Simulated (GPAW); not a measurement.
# Near-edge structure at the O K edge of CuAgO2 (Pmmm), part 2 of 3

How does the O K edge of CuAgO2 (Pmmm) move when the bonds are compressed or stretched?

GPAW 26.7.0; X-ray absorption from dipole matrix elements to empty bands, plane-wave PAW LDA.

So far. Step 2 (Ground state of the crystal): The mesh shows no gap, so the system is treated as a metal and the core electron is put at the Fermi level (neutral cell).

### Step 4. Spectrum with XCH, O atom 5

The holes are 5.6 Å apart. In GPAW the data set carries the hole's charge, so charge=0 means a charged cell and charge=-1 a neutral one. The excited electron is kept in the cell, where it fills the lowest empty states and screens the hole. After the field has converged, empty bands are computed with the density fixed and the dipole matrix elements are summed.

The absorber has 2 Cu at 1.88 Å and 2 Ag at 2.23 Å (distorted tetrahedral, site symmetry mm2).

Input file xas.py:

```python
import numpy as np
from ase import Atoms
from ase.parallel import parprint, paropen
from gpaw import GPAW, PW, FermiDirac, Mixer, MixerDif, setup_paths
from gpaw.test import gen
setup_paths.insert(0, '.')
gen('O', name='fch1s', xcname='LDA', corehole=(1, 0, 1), write_xml=True)
from gpaw.mpi import world
world.barrier()

atoms = Atoms('Ag4Cu4O8',
    cell=[[5.63288562, 0, 0],
     [0, 3.35389257, 5.40417723],
     [0, -3.35389257, 5.40417723]],
    scaled_positions=[[0, 0, 0],
     [0.5, 0.5, 0.5],
     [0.5, 0, 0],
     [0, 0.5, 0.5],
     [0.25, 0.5, 0],
     [0.75, 0, 0.5],
     [0.75, 0.5, 0],
     [0.25, 0, 0.5],
     [0.5, 0.11457511, 0.61457511],
     [0, 0.61457511, 0.11457511],
     [0.5, 0.61457511, 0.11457511],
     [0, 0.11457511, 0.61457511],
     [0.5, 0.88542489, 0.38542489],
     [0, 0.38542489, 0.88542489],
     [0.5, 0.38542489, 0.88542489],
     [0, 0.88542489, 0.38542489]],
    magmoms=[0.0, 0.0, 0.0, 0.0, 1.0, 1.0, -1.0, -1.0, 0.0, 0.0, 0.0, 0.0, 0.0, 0.0, 0.0, 0.0],
    pbc=True)
atoms.calc = calc = GPAW(legacy_gpaw=True, mode=PW(500, force_complex_dtype=True), xc='LDA', setups={8: 'fch1s'},
    kpts={'size': (3, 3, 3), 'gamma': True}, occupations=FermiDirac(0.1),
    charge=-1, mixer=MixerDif(0.05, 8, 50), maxiter=150,
    convergence={'density': 0.0001, 'eigenstates': 1e-6}, txt='scf.txt')
energy = atoms.get_potential_energy() + calc.get_reference_energy()
ef = calc.get_fermi_level()
out = dict(energy=energy, fermi=ef, forces=atoms.get_forces().tolist(), magmoms=atoms.get_magnetic_moments().tolist())
parprint(f'all-electron energy {energy:.4f} eV, Fermi level {ef:.4f} eV')
ev = np.array([[calc.get_eigenvalues(k, s) for k in range(len(calc.get_ibz_k_points()))] for s in range(calc.get_number_of_spins())])
out['homo'], out['lumo'], out['counts'] = ev[ev < ef].max(), ev[ev > ef].min(), sorted(set((ev < ef).sum((0, 2)).tolist()))
out['filled'] = (ev[:, 0] < ef).sum(1).tolist()

from ase.units import Ha
from gpaw.xas import dipole_matrix_elements
nb = int(calc.get_number_of_electrons() / 2) + 124
top, nb = nb, nb + 8 + nb // 12
nscf = calc.fixed_density(kpts={'size': (4, 4, 4), 'gamma': True}, nbands=nb,
    convergence={'bands': top, 'eigenstates': 5e-3}, maxiter=60, txt='nscf.txt')
cell = atoms.cell.array
ops = [cell.T @ U.T @ np.linalg.inv(cell.T) for U in nscf.wfs.kd.symmetry.op_scc]
E = np.arange(-6, 34, 0.1)
fwhm = np.interp(E, [4, 25], [0.9, 3.5])
Y, X, zero, highest = 0, 0, 1e9, 1e9
for spin in range(nscf.get_number_of_spins()):
    wfs = nscf.wfs
    mine = wfs.bd.get_slice()  # this rank's bands
    A = dipole_matrix_elements(wfs.setups[8])
    eps = np.zeros((wfs.kd.nibzkpts, nb))
    d = np.zeros((3, A.shape[1], wfs.kd.nibzkpts, nb), complex)
    for kpt in wfs.kpt_u:
        if kpt.s == spin and 8 in kpt.P_ani:
            eps[kpt.k, mine] = kpt.eps_n * Ha
            d[:, :, kpt.k, mine] = (kpt.weight * wfs.nspins / 2) ** 0.5 * np.inner(A, kpt.P_ani[8])
    world.sum(eps)
    world.sum(d)
    T = np.einsum('amkn,bmkn->abkn', d, d.conj()).real
    T = sum(np.einsum('ai,ijkn,bj->abkn', R, T, R) for R in ops) / len(ops)
    empty = eps > ef
    zero, highest = min(zero, eps[empty].min()), min(highest, eps[:, top - 1].min())
    lines = [(eps, T, empty)] if spin == 0 else lines + [(eps, T, empty)]
for eps, T, empty in lines:
    f = np.einsum('aakn->akn', T).reshape(3, -1)
    x = eps.ravel() - zero
    w = np.interp(x, E, fwhm) / 2.35482
    g = np.exp(-0.5 * ((E[:, None] - x) / w) ** 2) / (w * (2 * np.pi) ** 0.5)
    Y = Y + (f * empty.ravel()) @ g.T
    X = X + (f * ~empty.ravel()) @ g.T
out.update(E=E.round(2).tolist(), xas=Y.tolist(), xes=X.tolist(), zero=zero, valid=highest - zero, nk=len(eps), nb=nb)
for i in range(0, len(E), 10):
    parprint(f'{E[i]:7.2f}', *(f'{v:10.3e}' for v in Y[:, i]))
import json
with paropen('out.json', 'w') as f:
    json.dump(out, f)
```

Command:

```bash
> OMP_NUM_THREADS=1 mpirun -n 4 gpaw python xas.py
```

Numbers of over 12 decimals in the logs are rounded to 6 here.

Output:

```text
Input parameters:
  charge: -1
  convergence: {density: 0.0001,
                eigenstates: 1e-06}
  kpts: {gamma: True,
         size: (3, 3, 3)}
  maxiter: 150
  mixer: {backend: pulay,
          beta: 0.05,
          method: difference,
          nmaxold: 8,
          weight: 50}
  mode: {ecut: 500.0,
         force_complex_dtype: True,
         name: pw}
  occupations: {fixmagmom: False,
                name: fermi-dirac,
                width: 0.1}
  setups: {8: fch1s}

Initialize ...

[... PAW data sets ...]

Reference energy: -773335.115025  # eV

Spin-polarized calculation.
Initial magnetic moment: 0.000000

[... convergence settings ...]
Symmetries present (total): 1
  [... symmetry matrices ...]

27 k-points: 3 x 3 x 3 Monkhorst-Pack grid
14 k-points in the irreducible part of the Brillouin zone
       k-points in crystal coordinates                weights
   0:     0.00000000    0.00000000    0.00000000          1/27
   1:     0.00000000    0.00000000    0.33333333          2/27
   2:     0.00000000    0.33333333   -0.33333333          2/27
   3:     0.00000000    0.33333333    0.00000000          2/27
   4:     0.00000000    0.33333333    0.33333333          2/27
   5:     0.33333333   -0.33333333   -0.33333333          2/27
   6:     0.33333333   -0.33333333    0.00000000          2/27
   7:     0.33333333   -0.33333333    0.33333333          2/27
   8:     0.33333333    0.00000000   -0.33333333          2/27
   9:     0.33333333    0.00000000    0.00000000          2/27
          ...
  13:     0.33333333    0.33333333    0.33333333          2/27

Wave functions: Plane wave expansion
  Cutoff energy: 500.000 eV
  Number of coefficients (min, max): 5162, 5207
  Pulay-stress correction: 0.000000 eV/Ang^3 (de/decut=0.000000)
  Using FFTW library
  Wavefunction extrapolation:
    Improved wavefunction reuse through dual PAW basis

Occupation numbers: Fermi-Dirac:
  width: 0.1000  # eV

Eigensolver
   Davidson(niter=2)

Densities:
  Coarse grid: 30*35*35 grid
  Fine grid: 60*70*70 grid
  Total Charge: 0.000000

Density mixing:
  Method: difference
  Backend: pulay
  Linear mixing parameter: 0.05
  old densities: 8
  Width of damping distribution: 1.1
  Damping of long wavelength oscillations: 50

[... Hamiltonian set-up ...]
Number of atoms: 16
Number of atomic orbitals: 116
Number of bands in calculation: 101
Number of valence electrons: 161
Bands to converge: occupied

... initialized

Initializing position-dependent things.

Density initialized from atomic densities
Creating initial wave functions:
  101 bands from LCAO basis set

          O     O

       O      O
        AgO    Ag

             Cu     Cu
       O      O
           Cu    Cu

        Ag     Ag

Atomic positions and initial magnetic moments

Positions:
   0 Ag     0.000000    0.000000    0.000000    ( 0.0000,  0.0000,  0.0000)
   1 Ag     2.816443    0.000000    5.404177    ( 0.0000,  0.0000,  0.0000)
   2 Ag     2.816443    0.000000    0.000000    ( 0.0000,  0.0000,  0.0000)
   3 Ag     0.000000    0.000000    5.404177    ( 0.0000,  0.0000,  0.0000)
   4 Cu     1.408221    1.676946    2.702089    ( 0.0000,  0.0000,  1.0000)
   5 Cu     4.224664   -1.676946    2.702089    ( 0.0000,  0.0000,  1.0000)
   6 Cu     4.224664    1.676946    2.702089    ( 0.0000,  0.0000, -1.0000)
[...]
13 O      0.000000   -1.676946    6.867897    ( 0.0000,  0.0000,  0.0000)
  14 O      2.816443   -1.676946    6.867897    ( 0.0000,  0.0000,  0.0000)
  15 O      0.000000    1.676946    6.867897    ( 0.0000,  0.0000,  0.0000)

Unit cell:
           periodic     x           y           z      points  spacing
  1. axis:    yes    5.632886    0.000000    0.000000    30     0.1878
  2. axis:    yes    0.000000    3.353893    5.404177    35     0.1628
  3. axis:    yes    0.000000   -3.353893    5.404177    35     0.1628

[...]
iter:  18  -110.175843c  -6.26c -3.64    -0.4715
iter:  19  -110.175758c  -6.56c -3.71    -0.4762
iter:  20  -110.175719c  -6.62c -3.76    -0.4770
iter:  21  -110.175754c  -6.90c -3.88    -0.4769
iter:  22  -110.175780c  -7.45c -4.25c   -0.4767

Converged after 22 iterations.

Dipole moment: (0.000001, -0.018350, 0.097221) |e|*Ang

Total magnetic moment: (0.000000, 0.000000, -0.476708)
Local magnetic moments:
   0 Ag ( 0.000000,  0.000000,  0.005632)
   1 Ag ( 0.000000,  0.000000, -0.027092)
   2 Ag ( 0.000000,  0.000000, -0.027092)
   3 Ag ( 0.000000,  0.000000,  0.005632)
   4 Cu ( 0.000000,  0.000000,  0.018686)
   5 Cu ( 0.000000,  0.000000, -0.113607)
   6 Cu ( 0.000000,  0.000000,  0.018676)
   7 Cu ( 0.000000,  0.000000, -0.113599)
   8 O  ( 0.000000,  0.000000, -0.196302)
   9 O  ( 0.000000,  0.000000,  0.010490)
  10 O  ( 0.000000,  0.000000, -0.003600)
  11 O  ( 0.000000,  0.000000, -0.022892)
  12 O  ( 0.000000,  0.000000, -0.046538)
  13 O  ( 0.000000,  0.000000,  0.008922)
  14 O  ( 0.000000,  0.000000, -0.008149)
  15 O  ( 0.000000,  0.000000, -0.028703)

Energy contributions relative to reference atoms: (reference = -773335.115025)

Kinetic:        +20.039878
Potential:      -39.769621
External:        +0.000000
XC:             -90.869351
Entropy (-ST):   -0.276194
Local:           +0.561411
SIC:             +0.000000
--------------------------
Free energy:   -110.313877
Extrapolated:  -110.175780

Spin contamination: 0.602784 electrons
Showing only first 2 kpts
                      Up                     Down
 Kpt  Band  Eigenvalues  Occupancy  Eigenvalues  Occupancy
  0    78      4.83204    0.82198      4.64646    0.96725
  0    79      5.00765    0.44367      4.91107    0.67689
  0    80      5.32479    0.03237      5.23995    0.07248
  0    81      5.38900    0.01730      5.34786    0.02587

  1    78      4.59991    0.97919      4.53302    0.98923
  1    79      4.87882    0.74308      4.78744    0.87824
  1    80      5.26486    0.05742      5.09120    0.25698
  1    81      5.54285    0.00376      5.40302    0.01507

Fermi level: 4.98502

No gap
No difference between direct/indirect transitions

Forces in eV/Ang:
  0 Ag   -0.00000   -0.04473    0.00371
  1 Ag    0.00001    0.75089    0.74559
  2 Ag    0.00001   -0.75089    0.74559
  3 Ag   -0.00000    0.04473    0.00371
  4 Cu    0.05564    0.00000   -0.04260
  5 Cu    0.95109    0.00000   -1.05162
  6 Cu   -0.05563    0.00000   -0.04260
[...]
13 O    -0.00001    0.00000   -0.26618
 14 O     0.00000    0.00000   -0.33129
 15 O     0.00001    0.00000   -0.39527
Scalar-relativistic atomic LDA calculation for O (Oxygen, Z=8)
Core hole in 1s state (1s occupation: 1.0)
300 radial gridpoints.
|------------------------------------------------|
|------------------------------------------------|
[... the atom generator's iteration count ...]

Energy contributions:
-------------------------
Kinetic:      +54.046737
XC:            -5.876031
Potential:   -102.458324
-------------------------
Total:        -54.287618

state      eigenvalue         ekin         rmax
-----------------------------------------------
1s^1.0 :   -21.731873    30.611423        0.127
2s^2.0 :    -1.594915     4.066245        0.801
2p^4.0 :    -1.067100     3.825706        0.682
-----------------------------------------------
(units: Bohr and Hartree)

Generating PAW setup
Kinetic energy of the core from tauc = 30.636371
Cutoffs:
rc(s)=1.300
rc(p)=1.130
rc(d)=1.170
rc(vbar)=1.300
rc(comp)=1.260
rc(nct)=1.300

Kinetic energy of the core states: 30.611423
Charge: 1.0
Core electrons: 1.0
Valence electrons: 6.0
Pseudo-core charge: 0.000198
Shape function alpha=6.299
Pseudo-electron charge 5.280306
state    eigenvalue         norm
--------------------------------
2s(2) :    -1.594915     1.065643
*s    :    -0.594915
2p(4) :    -1.067100     0.787205
*p    :    -0.067100
*d    :     0.000000
--------------------------------

Diagonalizing with gridspacing h=0.050

state   all-electron     PAW
-------------------------------
2s:      -1.594915    -1.596334
2p:      -1.067100    -1.073375
*d:                   -0.060686
*f:                   -0.013559
-------------------------------
all-electron energy -773445.2908 eV, Fermi level 4.9850 eV
  -6.00  4.459e-59  6.720e-59  7.760e-59
  -5.00  1.136e-42  1.721e-42  1.845e-42
  -4.00  3.175e-29  4.795e-29  4.756e-29
  -3.00  9.975e-19  1.467e-18  1.354e-18
  -2.00  3.732e-11  5.011e-11  4.480e-11
  -1.00  1.942e-06  2.009e-06  2.026e-06
  -0.00  2.334e-04  1.136e-04  2.068e-04
[...]
31.00  1.135e-04  1.228e-04  1.302e-04
  32.00  1.124e-04  8.345e-05  1.430e-04
  33.00  1.168e-04  5.873e-05  1.343e-04
```

Wall time 8.9 min (4 MPI ranks of Arm Neoverse V2, shared host); peak memory 1 GiB.

The O K spectrum, O atom 5, excited-electron core hole (neutral cell) (energy from the lowest empty level; intensity scaled to a mean of 1 over the first 20 eV; polarised curves are means over the symmetry-equivalent atoms):

| E (eV) | isotropic | ε ∥ x | ε ∥ y | ε ∥ z |
| --- | --- | --- | --- | --- |
| -2.0 | 0.00 | 0.00 | 0.00 | 0.00 |
| -1.5 | 0.00 | 0.00 | 0.00 | 0.00 |
| -1.0 | 0.02 | 0.02 | 0.02 | 0.02 |
| -0.5 | 0.32 | 0.35 | 0.27 | 0.34 |
| 0.0 | 1.51 | 1.90 | 0.93 | 1.69 |
| 0.5 | 1.97 | 2.90 | 0.71 | 2.30 |
| 1.0 | 0.80 | 1.28 | 0.15 | 0.97 |
| 1.5 | 0.16 | 0.20 | 0.08 | 0.21 |
| 2.0 | 0.19 | 0.14 | 0.20 | 0.22 |
| 2.5 | 0.47 | 0.32 | 0.58 | 0.50 |
| 3.0 | 0.97 | 0.71 | 1.34 | 0.85 |
| 3.5 | 1.60 | 1.14 | 2.61 | 1.05 |
| 4.0 | 1.58 | 0.80 | 2.93 | 1.01 |
| 4.5 | 1.03 | 0.42 | 1.69 | 0.99 |
| 5.0 | 0.74 | 0.60 | 0.73 | 0.89 |
| 5.5 | 0.64 | 0.90 | 0.27 | 0.75 |
| 6.0 | 0.53 | 0.84 | 0.18 | 0.57 |
| 6.5 | 0.42 | 0.51 | 0.27 | 0.49 |
| 7.0 | 0.43 | 0.34 | 0.41 | 0.53 |
| 7.5 | 0.55 | 0.47 | 0.59 | 0.60 |
| 8.0 | 0.81 | 0.76 | 0.90 | 0.77 |
| 8.5 | 1.13 | 1.06 | 1.25 | 1.07 |
| 9.0 | 1.44 | 1.39 | 1.49 | 1.43 |
| 9.5 | 1.75 | 1.86 | 1.60 | 1.78 |
| 10.0 | 1.96 | 2.26 | 1.64 | 1.97 |
| 10.5 | 1.90 | 2.31 | 1.58 | 1.80 |
| 11.0 | 1.61 | 2.05 | 1.38 | 1.40 |
| 11.5 | 1.29 | 1.65 | 1.11 | 1.09 |
| 12.0 | 1.06 | 1.30 | 0.88 | 0.99 |
| 12.5 | 0.94 | 1.10 | 0.72 | 1.00 |
| 13.0 | 0.92 | 1.12 | 0.61 | 1.02 |
| 13.5 | 0.97 | 1.28 | 0.57 | 1.06 |
| 14.0 | 1.05 | 1.45 | 0.59 | 1.11 |
| 14.5 | 1.12 | 1.54 | 0.61 | 1.21 |
| 15.0 | 1.17 | 1.54 | 0.62 | 1.36 |
| 15.5 | 1.19 | 1.45 | 0.58 | 1.54 |
| 16.0 | 1.18 | 1.32 | 0.53 | 1.68 |
| 16.5 | 1.11 | 1.16 | 0.48 | 1.70 |
| 17.0 | 1.00 | 0.99 | 0.44 | 1.55 |
| 17.5 | 0.85 | 0.83 | 0.43 | 1.28 |
| 18.0 | 0.70 | 0.68 | 0.46 | 0.98 |
| 18.5 | 0.60 | 0.56 | 0.51 | 0.73 |
| 19.0 | 0.55 | 0.48 | 0.59 | 0.57 |
| 19.5 | 0.53 | 0.44 | 0.68 | 0.48 |
| 20.0 | 0.53 | 0.43 | 0.74 | 0.42 |
| 20.5 | 0.54 | 0.43 | 0.78 | 0.39 |
| 21.0 | 0.54 | 0.45 | 0.79 | 0.38 |
| 21.5 | 0.55 | 0.48 | 0.78 | 0.39 |
| 22.0 | 0.56 | 0.52 | 0.76 | 0.42 |
| 22.5 | 0.59 | 0.55 | 0.75 | 0.47 |
| 23.0 | 0.62 | 0.57 | 0.75 | 0.53 |
| 23.5 | 0.65 | 0.58 | 0.79 | 0.59 |
| 24.0 | 0.69 | 0.58 | 0.84 | 0.65 |
| 24.5 | 0.73 | 0.57 | 0.92 | 0.69 |
| 25.0 | 0.77 | 0.57 | 1.00 | 0.73 |
| 25.5 | 0.81 | 0.58 | 1.09 | 0.74 |
| 26.0 | 0.85 | 0.61 | 1.19 | 0.75 |
| 26.5 | 0.89 | 0.65 | 1.28 | 0.74 |
| 27.0 | 0.93 | 0.70 | 1.36 | 0.72 |
| 27.5 | 0.97 | 0.77 | 1.43 | 0.70 |
| 28.0 | 1.00 | 0.83 | 1.48 | 0.69 |
| 28.5 | 1.03 | 0.89 | 1.50 | 0.69 |
| 29.0 | 1.05 | 0.94 | 1.49 | 0.72 |
| 29.5 | 1.05 | 0.96 | 1.43 | 0.78 |
| 30.0 | 1.05 | 0.96 | 1.32 | 0.86 |
| 30.5 | 1.03 | 0.94 | 1.17 | 0.96 |
| 31.0 | 1.00 | 0.93 | 1.00 | 1.06 |
| 31.5 | 0.96 | 0.91 | 0.83 | 1.13 |
| 32.0 | 0.92 | 0.92 | 0.68 | 1.17 |

Main maxima below 24 eV (height): 0.4 eV (2.05), 3.7 eV (1.71), 10.2 eV (1.97) and 15.6 eV (1.19). A K edge sees empty p states on the absorber.

The total-energy difference is 524.42 eV. The functional leaves an error in such absolute values: in the free atom LDA prices this hole 4.1 eV below PBE (computed apart), and PBE is itself good to a few eV.

### Step 5. Reference energy of the supercell

The cell changes for the next run, so it gets a reference energy of its own.

The cell differs from the one that the last finished run ended in (a 5.633 → 5.459 Å, b 6.360 → 6.163 Å, c 6.360 → 6.163 Å).

Input file scf.py:

```python
import numpy as np
from ase import Atoms
from ase.parallel import parprint, paropen
from gpaw import GPAW, PW, FermiDirac, Mixer, MixerDif, setup_paths
from gpaw.test import gen
setup_paths.insert(0, '.')
gen('O', name='nch1s', xcname='LDA', corehole=(1, 0, 0), write_xml=True)
from gpaw.mpi import world
world.barrier()

atoms = Atoms('Ag4Cu4O8',
    cell=[[5.45855969, 0, 0],
     [0, 3.25009667, 5.23692934],
     [0, -3.25009667, 5.23692934]],
    scaled_positions=[[0, 0, 0],
     [0.5, 0.5, 0.5],
     [0.5, 0, 0],
     [0, 0.5, 0.5],
     [0.25, 0.5, 0],
     [0.75, 0, 0.5],
     [0.75, 0.5, 0],
     [0.25, 0, 0.5],
     [0.5, 0.11457511, 0.61457511],
     [0, 0.61457511, 0.11457511],
     [0.5, 0.61457511, 0.11457511],
     [0, 0.11457511, 0.61457511],
     [0.5, 0.88542489, 0.38542489],
     [0, 0.38542489, 0.88542489],
     [0.5, 0.38542489, 0.88542489],
     [0, 0.88542489, 0.38542489]],
    magmoms=[0.0, 0.0, 0.0, 0.0, 1.0, 1.0, -1.0, -1.0, 0.0, 0.0, 0.0, 0.0, 0.0, 0.0, 0.0, 0.0],
    pbc=True)
atoms.calc = calc = GPAW(legacy_gpaw=True, mode=PW(500, force_complex_dtype=True), xc='LDA', setups={8: 'nch1s'},
    kpts={'size': (3, 3, 3), 'gamma': True}, occupations=FermiDirac(0.1),
    charge=0, mixer=MixerDif(0.05, 8, 50), maxiter=150,
    convergence={'density': 0.0001, 'eigenstates': 1e-6}, txt='scf.txt')
energy = atoms.get_potential_energy() + calc.get_reference_energy()
ef = calc.get_fermi_level()
out = dict(energy=energy, fermi=ef, forces=atoms.get_forces().tolist(), magmoms=atoms.get_magnetic_moments().tolist())
parprint(f'all-electron energy {energy:.4f} eV, Fermi level {ef:.4f} eV')
ev = np.array([[calc.get_eigenvalues(k, s) for k in range(len(calc.get_ibz_k_points()))] for s in range(calc.get_number_of_spins())])
out['homo'], out['lumo'], out['counts'] = ev[ev < ef].max(), ev[ev > ef].min(), sorted(set((ev < ef).sum((0, 2)).tolist()))
out['filled'] = (ev[:, 0] < ef).sum(1).tolist()
import json
with paropen('out.json', 'w') as f:
    json.dump(out, f)
```

Command:

```bash
> OMP_NUM_THREADS=1 mpirun -n 4 gpaw python scf.py
```

Output:

```text
Input parameters:
  convergence: {density: 0.0001,
                eigenstates: 1e-06}
  kpts: {gamma: True,
         size: (3, 3, 3)}
  maxiter: 150
  mixer: {backend: pulay,
          beta: 0.05,
          method: difference,
          nmaxold: 8,
          weight: 50}
  mode: {ecut: 500.0,
         force_complex_dtype: True,
         name: pw}
  occupations: {fixmagmom: False,
                name: fermi-dirac,
[...]
2s(2) :    -0.872866     1.079797
*s    :     0.127134
2p(4) :    -0.337925     0.876472
*p    :     0.662075
*d    :     0.000000
--------------------------------

Diagonalizing with gridspacing h=0.050

state   all-electron     PAW
-------------------------------
2s:      -0.872866    -0.873954
2p:      -0.337925    -0.341740
*d:                    0.050276
*f:                    0.077289
-------------------------------
all-electron energy -773969.5922 eV, Fermi level 6.2816 eV
[key lines of the parts left out:]
Converged after 18 iterations.
Dipole moment: (-0.000000, 0.000000, -0.000000) |e|*Ang
Free energy:    -83.928992
Fermi level: 6.28158
```

Run time: 2 min. Hardware: 4 MPI ranks; peak memory 0.53 GiB.

Reference energy: -773969.592 eV with the cores included.

[end of part 2 of 3]

[Banner, clock and machine lines of the logs are left out without a mark of their own.]

[Logs are printed without paths, hosts, clocks, repeated set-up lines and the standing remarks that a program may print on its own settings, such as how far it seeks lower states.]

[Hosts, paths, dates, database ids (printed as entryN), source tags and the programs' standing remarks are cut or masked in the printed files.]

[Lists of maxima count a maximum above −3 eV only where it reaches 4 % of the highest in the window and stands out from its surroundings by 2 % of it (1.5 % where it reaches 55 %); shoulders and weaker maxima are passed over, and of the rest the first, up to two pre-edge ones and the few strongest are named.]
